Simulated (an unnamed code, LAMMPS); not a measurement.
# How settings change the result for glassy CaAl2SiO6 (130 atoms), part 3 of 3

One fixed geometry of glassy CaAl2SiO6 (130 atoms) is solved on a ladder of settings. A setting counts as converged where the r.m.s. difference of forces stays under 1 % of the r.m.s. force.

unnamed code; Kohn-Sham DFT, PBE, PAW (set soft_2), plane waves.

The cell: 26 Al, 13 Ca, 78 O and 13 Si. The quench rate of 10 K/ps is orders of magnitude faster than experiment. The network of bonds at the start is that of the classical potential that made the cell. Sampling is at Γ alone, for a cell whose shortest periodic width is 12 Å.

So far. Step 9 (Functional PBEsol): Forces differ from the reference by 41 meV/Å r.m.s., 3.2 % of their size; the pressure by -3.4 GPa and the gap by -0.090 eV. Step 10 (A changed input): The change made on purpose: total_charge = -6.

## Step 11: A repeat

The input is that of the reference in all keys that bear on the result, so the run is a repeat.

input.yaml

```yaml
crystal:
  lattice:
    - [11.7561, 0.0, 0.0]
    - [0.0, 11.7561, 0.0]
    - [0.0, 0.0, 11.7561]
  atoms:
    [... the 130 atom lines of step 3 ...]
kpoints:
  mp_grid: { grid: [1, 1, 1] }
hamiltonian:
  xc: pbe
scf:
  occupations: { method: fermi_dirac, width: 0.05 }
output:
  forces: true
  stress: true
  populations: true
  dos:
    method: { smearing: { sigma: 0.1 } }
    de: 0.1
    projected: { site_lists: { Al: [Al], Ca: [Ca], O: [O], Si: [Si] } }
  eigenvalues: true
```

Command:

```bash
> dft run input.yaml --threads 8 --pin off --max-ram 15872MiB --backend cpu --events-out ev --progress --plain --runs-dir out
```

Numbers of over 12 decimals in the logs are rounded to 6 here.

Log:

```text
[...]
Crystal: 130 atoms, lattice volume = 1624.762 Å³
Basis set: ecut = 420 eV, 31559 PW (Γ), exchange–correlation on 160×160×160 points (8 copies of the dense FFT grid, shifted against one another)
Bands: 494, of which v1, the nominal top of the filled ones, is band 364 counted from 1 (363 counted from 0)
Symmetry: 1 space group operations
[...]
k-points: 1
[...]
SCF iter   1: F=—  HF=-90289.048269 eV  |F-HF|=—  |Δ(HF+E_count)|=         —  Δρ=2.17e-3  dr2=1.24e-1  ethr=1.77e-3  ⟨swp⟩=7.0  Hψ=2379  notcnv=0  defer=99
[...]
SCF iter   8: F=—  HF=-90289.041695 eV  |F-HF|=—  |Δ(HF+E_count)|=   2.41e-6  Δρ=9.98e-6  dr2=1.46e-6  ethr=5.34e-10  ⟨swp⟩=2.0  Hψ=674  notcnv=0  defer=121
SCF iter   9: F=-90289.041695 eV  HF=-90289.041695 eV  |F-HF|=4.07e-8  |Δ(HF+E_count)|=   2.48e-7  Δρ=2.37e-6  dr2=9.28e-8  ethr=1.37e-11  ⟨swp⟩=16.0  Hψ=3076  notcnv=0
SCF 1 converged in 9 iterations: F = -90289.041695 eV  dr2 = 9.28e-8
[...]
SCF converged after 9 iterations
Free energy (F): -90289.041695 eV
[...]
Internal energy: -90289.041695 eV  (E = F + TS)
E sigma→0 (E₀):  -90289.041695 eV
Fermi energy:    6.930247 eV
[...]
Σ components = -90289.041695   (vs F -90289.041695, Δ=0.00e0)
--- Forces (eV/Å), atoms counted from 1 ---
  atom   1  Al     1.18916813    -0.41897072     0.98053407
  atom   2  Al     1.26357659    -0.29611432    -0.11141480
  atom   3  Al    -1.97773910     1.24152872    -0.78958209
  atom   4  Al    -1.08906049    -0.78867680     0.22485218
[...]
atom 130  Si     2.50413207    -1.59397854     0.73036380
  max |Σ_I F_I| component: 1.70e-4 eV/Å
--- Stress (GPa, compression-positive) ---
        6.261667       0.310256      -1.175389
        0.310261       4.251948      -1.144359
       -1.175396      -1.144362       5.400617
  P = ⅓ Tr σ = 5.3047 GPa (53.047 kbar)
--- Band table (eV) ---
[...]
--- Löwdin populations: 130 sites ---
  site symbol       q [e]
     0     Al      1.7132
     1     Al      1.7459
     2     Al      1.6683
[...]
129     Si      2.2940
  spilling = 0.011825 (of n_electrons = 728.000000)
```

Elapsed: 20 s, on 8 threads of Arm Neoverse V2, shared host; peak memory 2.4 GiB; 2.5 min of CPU time.

Forces differ from the reference by 0.001 meV/Å r.m.s., 0 % of their size.

## Step 12: What each setting buys

Differences are against the plane-wave reference (Kohn-Sham DFT, PBE, PAW (set soft_2), plane waves), whose r.m.s. force component is 1.27 eV/Å. Energies are set beside the reference only for runs with its functional, potentials and electron count. The program adds a Pulay correction for the finite basis to its stress, so pressure follows the cutoff otherwise than in a code without one. Times are for 8 threads of Arm Neoverse V2, shared host. The reference's time includes grids, which some other runs skip.

```
                        run  Δ force, r.m.s. (meV/Å)  share of r.m.s. force (%)  Δ energy (meV/atom)  Δ pressure (GPa)  Δ gap (eV)  cycles    time  host memory (GiB)
                  reference                        -                          -                    -                 -           -       9    21 s                2.4
     support functions high                    0.661                      0.052                -4.87            0.0036      6.0e-4      21  11 min                 14
      dispersion D3(BJ)+ATM                     6.85                      0.539                    -             -2.15           0       9    20 s                2.4
              cutoff 250 eV                      136                       10.7                 1168              2.38      -0.106      11    12 s                1.4
own harder PAW set (930 eV)                     7.16                      0.564                    -           -0.0047      0.0028      13    90 s                8.1
              accuracy high                    0.019                     0.0015                    0                 0           0      12    23 s                2.6
          functional PBEsol                     40.5                       3.19                    -             -3.39     -0.0903      10    20 s                2.4
    repeat of the reference                    0.001                          0                    0                 0           0       9    20 s                2.4
```

## Step 13: What the reference run shows

With the settings judged, the reference run is read for its physics.

Length of the force by element:

```
element  coordination  atoms  mean length of the force (eV/Å)  spread  least  most
     Al           all     26                             2.15   0.802  0.713  3.83
     Ca           all     13                            0.862   0.461  0.302  1.85
      O           all     78                             1.97   0.935  0.309  4.21
     Si           all     13                             2.75   0.949  0.685  4.03
```

Löwdin charges by element (they lack the spilled electrons, 0.066 e an atom on average):

```
element  coordination  atoms  mean charge (e)  spread  least    most
     Al           all     26             1.29  0.0371   1.21    1.35
     Ca           all     13             1.79  0.0189   1.76    1.82
      O           all     78           -0.899  0.0705  -1.11  -0.774
     Si           all     13             1.69  0.0341   1.61    1.74
```

States in the cell by windows of 1 eV, zero at the Fermi level; the larger projections on atomic orbitals stand beside the total:

```
from (eV)  to (eV)  total   O p  Al p
      -10       -9    6.7   4.7   0.2
       -9       -8   29.3  21.7   1.1
       -8       -7   35.4  27.5   2.0
       -7       -6   52.6  42.2   3.9
       -6       -5   73.9  62.4   4.5
       -5       -4   84.9  76.4   3.3
       -4       -3   89.1  83.1   1.7
       -3       -2   70.8  67.3   1.0
       -2       -1   17.6  16.8   0.2
       -1        1    0.0   0.0   0.0
        1        2    2.0   0.1   0.0
        2        3    8.2   0.4   0.3
        3        4   44.4   2.3   4.5
        4        5   59.4   3.2   6.3
```

Between -26 and -10 eV lie 242 more states.

The levels nearest the highest filled one (over half full), pooled over k-points and spins:

```
level less the highest filled one (eV)  occupation
                                -0.161           2
                                -0.125           2
                                -0.112           2
                                -0.104           2
                               -0.0165           2
                                     0           2
                                  3.40           0
                                  4.00           0
                                  4.23           0
                                  4.56           0
                                  4.60           0
                                  4.76           0
```

Electrostatic potential energy in the ac plane at fractional y = 0.050, with atoms of Al and Ca and O and Si within 0.2 Å of it. With pseudopotentials it is smooth inside the atoms' cores, unlike the true potential.

Ten even steps from '0' (-38 eV) to '9' (11 eV), each cell a mean:
```
999999998888999875214789876556799
998899998888999986435789865775689
998887887546799998778899875665789
999831254000589999999999976667899
999820153000489999988999611489999
988775686323479998777899500389999
865557888861028986312579865788888
756756899972128874000268999877888
756657899998789885100378999888888
877534899988889987656789998436999
998400489888889998888899996002899
999611477872148999999999998425999
889986555650028899755899999999988
788986566576578888300499888899887
888987655689999998512688888899988
999998667899999999988889999999999
999994005999999999999999899999999
988773005999999999999997689999999
975556679999999999999987678999999
875656899999999999999865656899999
976557899989999999999865656899999
998888998777899999999976667899999
999999998666889998888998557999999
999999998767899987556898536888999
```
Columns run along a (11.8 Å; values clipped at the 3rd and 97th percentile), rows up along c (11.8 Å). Atoms in or near the plane, at fractional coordinates: Al at (0.84, 0.92), Ca at (0.59, 0.67), O at (0.14, 0.54), O at (0.59, 0.42), O at (0.36, 0.48), O at (0.78, 0.78), O at (0.85, 0.55), O at (0.37, 0.70), O at (0.20, 0.28), O at (0.16, 0.82), Si at (0.31, 0.82).

Valence density in the ac plane at fractional y = 0.050, with atoms of Al and Ca and O and Si within 0.2 Å of it. It is the smooth field of the valence electrons, not physical close to the nuclei.

Values in e/Å³, 13 rows by 16 columns, each cell a mean:
```
0.2 0.1 0.1 0.1 0.1 0.2 0.1 0.1 0.8 1.7 0.3 0.3 0.5 0.2 0.2 0.4
0.2 0.3 1.7 0.9 0.3 0.4 0.2 0.1 0.2 0.2 0.1 0.1 0.3 0.2 0.2 0.3
0.1 0.5 4.0 2.0 0.3 0.4 0.4 0.1 0.1 0.1 0.1 0.6 4.1 1.7 0.1 0.1
0.1 0.2 0.3 0.2 0.3 2.9 3.2 0.3 0.6 2.6 0.8 0.4 2.1 0.9 0.1 0.1
0.1 0.2 0.3 0.1 0.1 1.1 1.2 0.2 1.1 4.2 1.4 0.1 0.2 0.4 0.3 0.1
0.1 1.4 4.5 0.9 0.1 0.4 0.4 0.1 0.1 0.2 0.1 0.1 0.6 4.5 2.0 0.1
0.1 0.7 2.3 0.6 0.4 3.4 3.0 0.3 0.2 1.0 0.4 0.1 0.3 1.7 0.8 0.1
0.2 0.1 0.2 0.1 0.2 1.0 0.9 0.2 0.9 5.1 1.8 0.1 0.1 0.1 0.1 0.3
0.2 0.1 0.8 2.2 0.4 0.1 0.0 0.0 0.2 0.6 0.4 0.3 0.2 0.0 0.1 0.3
0.1 0.2 1.7 4.4 0.7 0.1 0.0 0.0 0.0 0.0 0.2 1.0 0.6 0.1 0.0 0.1
0.2 0.2 0.2 0.3 0.1 0.1 0.0 0.0 0.1 0.2 0.2 0.3 0.2 0.1 0.0 0.1
0.2 0.2 0.1 0.1 0.4 0.4 0.1 0.0 0.1 0.4 0.3 0.3 0.4 0.1 0.0 0.0
0.1 0.1 0.1 0.1 0.3 0.3 0.1 0.0 0.2 0.5 0.2 0.9 1.7 0.3 0.1 0.1
```
Columns run along a (11.8 Å), rows up along c (11.8 Å). Atoms in or near the plane, at fractional coordinates: Al at (0.84, 0.92), Ca at (0.59, 0.67), O at (0.14, 0.54), O at (0.59, 0.42), O at (0.36, 0.48), O at (0.78, 0.78), O at (0.85, 0.55), O at (0.37, 0.70), O at (0.20, 0.28), O at (0.16, 0.82), Si at (0.31, 0.82).

Mean Löwdin charges: Al +1.29, Ca +1.79, O -0.90, Si +1.69 e (they miss 1.2 % of the electrons, so they add up to more than the cell's charge).

## Step 14: Distances and neighbours

These statistics describe the geometry on which the runs were made.

Density 2.90 g/cm³, 12.50 Å³ an atom.

g(r), total and by pair (bins of 0.2 Å):

```
r (Å)  total   O-O  O-Al  O-Ca  O-Si  Al-Al  Al-Ca
 1.50   0.69  0.00  0.00  0.00  5.75   0.00   0.00
 1.70   2.41  0.00  6.67  0.00  6.74   0.00   0.00
 1.90   0.99  0.00  4.04  0.00  0.19   0.00   0.00
 2.10   0.05  0.00  0.16  0.14  0.00   0.00   0.00
 2.30   0.27  0.00  0.00  2.24  0.00   0.00   0.00
 2.50   0.89  1.33  0.05  3.27  0.00   0.30   0.00
 2.70   1.35  3.11  0.26  1.30  0.00   0.26   0.00
 2.90   1.16  1.91  0.49  1.14  0.08   2.47   0.66
 3.10   1.27  1.52  0.51  0.73  0.41   4.35   2.17
 3.30   1.04  1.00  0.85  0.34  0.64   3.00   2.83
 3.50   0.85  0.73  0.87  0.46  1.21   0.65   0.95
 3.70   0.88  0.56  1.07  0.80  1.21   0.14   2.12
 3.90   1.14  0.59  1.68  1.20  1.75   0.62   1.64
 4.10   1.08  0.57  1.51  1.40  1.70   0.57   1.02
 4.30   1.10  0.82  1.65  0.83  1.55   0.51   0.21
 4.50   1.02  0.75  1.50  1.10  1.13   0.47   0.94
 4.70   1.01  1.16  0.97  1.32  0.61   0.77   0.88
 4.90   0.90  1.24  0.56  1.09  0.54   0.96   0.80
 5.10   1.02  1.45  0.46  1.23  0.77   1.24   0.59
 5.30   1.00  1.31  0.64  0.89  0.77   1.22   0.88
 5.50   0.91  1.11  0.76  0.84  0.78   1.33   0.63
 5.70   0.94  0.92  0.94  0.87  0.94   0.95   0.64
```

Local excerpt of 11 atoms (numbers count through the whole input) about O75, which bears the longest force; x, y, z are measured from there.

```
atom      x      y      z  distance (Å)  Löwdin charge (e)     Fx     Fy  Fz (eV/Å)
 O75   0.00   0.00   0.00          0.00              -0.96  -1.46   3.10      -2.45
Al12   0.34  -1.26   0.96          1.62               1.27   0.65  -3.06       1.08
Al10   0.84   1.17  -1.03          1.77               1.27   1.61  -0.27       1.26
Ca36  -2.17   0.35   0.87          2.37               1.80  -1.59   0.41      -0.08
 O73  -0.65  -2.59   0.47          2.71              -0.90   0.51   0.58       1.08
 O70   2.61   0.57  -0.79          2.79              -0.95  -1.03   1.11      -0.19
 O84  -0.45  -0.77   2.70          2.84              -0.82  -0.24  -0.54      -1.52
 O67   1.00   1.36   2.30          2.85              -0.77   1.45   1.15      -1.62
 O61   1.23   2.64   0.04          2.91              -0.89   0.29   0.00      -1.59
 O66   1.81  -1.78   1.61          3.00              -0.94   1.02  -0.39       0.98
 O43  -1.63   2.32  -1.22          3.09              -0.95   0.82  -2.24      -0.86
```

## Step 15: Outcome

- free energy per atom: -694.5311 eV/atom
- pressure: 5.305 GPa
- r.m.s. force component: 1.27 eV/Å
- gap (highest filled to lowest empty level): 3.404 eV
- wall time of the 9 DFT runs: 14 min

What this shows: Tightening the reference moves its forces by 0.0015 % with the preset high at the same cutoff, within the tolerance. No finished run tests a higher cutoff or a denser k-mesh on its own, so convergence there is open. Of the other numerical variants, support functions high (0.052 %) stays within 1 % of the reference; cutoff 250 eV (11 %) lies over 1 %. Among the changes of functional, dispersion, potentials or spin set against this reference, functional PBEsol moves the forces most, by 41 meV/Å r.m.s. (3.2 %). At 130 atoms the run with support functions high takes roughly 30 times the time of plane waves (whose run also made extra analyses, so the like-for-like ratio is larger), in 21 SCF cycles against 9. In energy the support functions at preset levels lie below plane waves at 420 eV. Their grid holds more waves than that cutoff, so part of the difference is likely the reference's own basis error.

The highest filled and lowest empty levels differ by 3.40 eV (at Γ alone); a semilocal functional tends to put such gaps too low. In a disordered cell it changes from sample to sample, and tail or defect levels can set it.

Caveats: The force components of 1.3 eV/Å r.m.s. reflect the temperature of the frame as well as the gap between the generating potential and DFT. The pressure of 5.3 GPa is that of one thermal frame, in which the classical model's bond lengths enter as well as the volume, without the kinetic term.

Against the measurements quoted at the start:

```
             quantity  measured  this cell  difference             method of the measurement
nearest Si–O distance     1.6 Å     1.61 Å      +0.6 %  high-energy XRD, Gaussian fit to PDF
nearest Al–O distance    1.75 Å     1.76 Å      +0.6 %  high-energy XRD, Gaussian fit to PDF
nearest Ca–O distance    2.34 Å     2.47 Å      +5.6 %  high-energy XRD, Gaussian fit to PDF
```

The cell differs from the measured distances by up to 5.6 %. Distances of this cell are positions of the first main peak of g(r), or bond means where the peak is narrow; means over all bonds within a cutoff lie farther out for broad shells. The network comes from the model that made the cell; DFT did not move the atoms, so distances and counts test that model. Our coordination numbers hang on a cutoff, and experiments count neighbours in their own ways.

[Logs are printed without paths, hosts, clocks, repeated set-up lines and the standing remarks that a program may print on its own settings, such as how far it seeks lower states.]

[Hosts, paths, dates, database ids (printed as entryN), source tags and the programs' standing remarks are cut or masked in the printed files.]
